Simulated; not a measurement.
# Simulated STM of Pb(332), part 2 of 2

What would an STM show on Pb(332) at several biases?

Plane-wave DFT, PBE, built-in PAW (the session's first sound run).

So far. Step 2 (Relaxation): The work function of the upper face is 3.82 eV.

## (3) Band densities for the images (continued)

Band density in the cb plane at fractional x = 0.000, with atoms of Pb within 0.2 Å of it.

Ten steps, logarithmic in the rise over the least value, from '0' (0.000 Å⁻³) to '9' (0.060 Å⁻³), each cell a mean:
```
12345667777766666677788888888764321000000000
12345677777766666667898899888764321000000000
12345677777777777777889888787654211000000000
12456677666677777787778888876543211000000000
23567888777777787787666677766544321100000000
34678888778888888887666677777665543221000000
34688889978887777665666677888888776532100000
34578777788887766555566778898888888653210000
34567777777777766556777788897899898754210000
45677777666666666568888778888778898653210000
45677777766667776678877877778888876542110000
45677777777778888778887767777777765432100000
34456667777688889766777766667777765431100000
12334556677788888766666666666777665321100000
01123345677888887666666667777777654321000000
00112345567777665556677788888887654321000000
00112345667777665566677898888788754311000000
00122456677777767777777888788888754210000000
00123456777776677777787777777887643210000000
01123567788777677777777666777766532110000000
01234678877788777787877666777665432100000000
01235678799989877777666677777665432100000000
01235678888889877666556677777655321100000000
11234677888887777776667788887654321100000000
```
Columns run along c (16.0 Å, from fractional 0.25 to 0.87 of the cell), rows up along b (16.4 Å). Atoms in or near the plane, at fractional coordinates: Pb at (0.35, 0.73), Pb at (0.39, 0.09), Pb at (0.43, 0.45), Pb at (0.47, 0.82), Pb at (0.51, 0.19), Pb at (0.56, 0.56), Pb at (0.59, 0.93), Pb at (0.63, 0.29), Pb at (0.67, 0.64).

By hand: a state at energy E under a flat barrier decays with κ = 0.512 √(barrier in eV) Å⁻¹. For the window at +0.05 V the mean barrier is 3.82 − (+0.03) = 3.80 eV, so κ = 1.00 Å⁻¹ for states at the zone centre; the fit gives 1.17 Å⁻¹. It is larger, as for states with momentum along the surface, which decay faster.

Over the biases and setpoints the corrugation runs from 1.2 to 2.3 Å.

## (4) A changed input

A run with a changed input: it repeats the earlier run that gave the images with kpoints.mp_grid.grid from [18, 4, 1] to [4, 1, 1]; its output block differs too.

The input, input.yaml:

```yaml
crystal:
  lattice:
    - [3.50017857, 0.0, 0.0]
    - [0.0, 16.41729271, 0.0]
    - [0.0, 0.0, 25.9704201407]
  atoms:
    - { symbol: Pb, position: [0.5, 0.54545455, 0.3272954367] }
    - { symbol: Pb, position: [0.0, 0.72727273, 0.3476136206] }
    - { symbol: Pb, position: [0.5, 0.90909091, 0.3679318045] }
    - { symbol: Pb, position: [0.0, 0.09090909, 0.3882499884] }
    - { symbol: Pb, position: [0.5, 0.27272727, 0.4085681723] }
    - { symbol: Pb, position: [0.0, 0.45454545, 0.4288863563] }
    - { symbol: Pb, position: [0.5, 0.6350459181, 0.4458421773] }
    - { symbol: Pb, position: [0.0, 0.8190823754, 0.4681871415] }
    - { symbol: Pb, position: [0.5, 0.0040885845, 0.4892604221] }
    - { symbol: Pb, position: [0.0, 0.1913437732, 0.5116841765] }
    - { symbol: Pb, position: [0.5, 0.3750821573, 0.5369450031] }
    - { symbol: Pb, position: [0.0, 0.5584238343, 0.5572505913] }
    - { symbol: Pb, position: [0.5, 0.7398668285, 0.5787947682] }
    - { symbol: Pb, position: [0.0, 0.9252800664, 0.5926204427] }
    - { symbol: Pb, position: [0.5, 0.1020972562, 0.6130772126] }
    - { symbol: Pb, position: [0.0, 0.2850052218, 0.6346207171] }
    - { symbol: Pb, position: [0.5, 0.4678617985, 0.6592013839] }
    - { symbol: Pb, position: [0.0, 0.6439294276, 0.674374188] }
kpoints:
  mp_grid: { grid: [4, 1, 1] }
hamiltonian:
  xc: pbe
scf:
  occupations: { method: fermi_dirac, width: 0.05 }
  convergence: { dr2_threshold: 1.0e-09 }
  n_extra_bands: 34
efield:
  axis: 3
  dipole_correction: true
  ramp_position: 0.97
  ramp_width: 0.06
output:
  band_densities: [{ e_range: [-0.4, 0] }, { e_range: [0, 0.4] }]
  write_potential: true
  write_density: true
  volumetric_format: npy
```

Started as:

```bash
$ dft run input.yaml --threads 8 --pin off --max-ram 12288MiB --backend cpu --events-out ev --progress --plain --runs-dir out
```

The job ended after 25 s (8 threads of Arm Neoverse N1, shared host; peak memory 2.8 GiB).

```
                      quantity   this run  earlier run  difference
work function, upper face (eV)      3.695        3.821       -0.13
 dipole along the normal (e·Å)  -0.006227    -0.003452     -0.0028
decay constant at -0.4 V (Å⁻¹)      1.120        1.110       0.010
decay constant at +0.4 V (Å⁻¹)      1.012        1.056      -0.044
```

What moves beyond 0.01 in its unit (for the dipole 0.5 % and 5e-5 e·Å): dipole along the normal (-0.00277 e·Å), work function, upper face (-0.126 eV), decay constant at +0.4 V (-0.0439 Å⁻¹) and decay constant at -0.4 V (+0.0101 Å⁻¹).

The change shows in the results, which are not taken further.

## (5) A changed input

An input spoilt on purpose, to show how the run answers: it repeats the earlier run that gave the images with efield.ramp_width from 0.06 to 0.9, and scf.max_iter set to 50; its output block differs too.

input.yaml: that of step 4 with these lines changed.

```diff
@@ -25,3 +25,3 @@
 kpoints:
-  mp_grid: { grid: [4, 1, 1] }
+  mp_grid: { grid: [18, 4, 1] }
 hamiltonian:
@@ -32,2 +32,3 @@
   n_extra_bands: 34
+  max_iter: 50
 efield:
@@ -36,3 +37,3 @@
   ramp_position: 0.97
-  ramp_width: 0.06
+  ramp_width: 0.9
 output:
```

Wall time 0.86 s (8 threads); peak memory 3.3 GiB.

The input was rejected at the start.

The program's message: “Error: efield: ion 0 (Pb) at fractional coordinate 0.3273 along the field axis lies inside the sawtooth ramp with 2 of the planes that the density is read on at each end, [0.9589, 0.8811] — the ramp m …”

The fault put into the input: a ramp so wide that it reaches the atoms.

## (6) Summary of results

* work function: 3.82 eV
* filled states, sample bias -0.05 V, setpoint the mean density at 4 Å: corrugation 2.3 Å, highest over Pb
* filled states, sample bias -0.4 V, setpoint the mean density at 4 Å: corrugation 1.2 Å, highest over Pb
* filled states, sample bias -1.2 V, setpoint the mean density at 4 Å: corrugation 1.7 Å, highest over Pb
* empty states, sample bias +0.05 V, setpoint the mean density at 4 Å: corrugation 2.2 Å, highest over Pb
* empty states, sample bias +0.4 V, setpoint the mean density at 4 Å: corrugation 1.9 Å, highest over Pb
* empty states, sample bias +1.2 V, setpoint the mean density at 4 Å: corrugation 2.1 Å, highest over Pb

**Reading.** The bright spots lie over Pb in the filled states and over Pb in the empty states, with corrugations from 1.2 to 2.3 Å. Between 3 and 5 Å the density falls as exp(−2κz) with κ from 0.96 to 1.17 Å⁻¹, so the current drops by a factor of 6.8 to 10 per ångström. On this stepped face the corrugation is mostly the profile of the step. Windows of 0.1 eV or less hold few states of the mesh, so their images are sensitive to sampling. The Tersoff-Hamann model takes an s-wave tip and leaves out forces between tip and sample. Images nearer than 3 Å are at the edge of what it can describe. The in-plane cell was held at the value typed in, not relaxed. Spin-orbit coupling is left out, which matters for the bands of elements this heavy.

[Logs are printed without paths, hosts, clocks, repeated set-up lines and the standing remarks that a program may print on its own settings, such as how far it seeks lower states.]

[Hosts, paths, dates, database ids (printed as entryN), source tags and the programs' standing remarks are cut or masked in the printed files.]
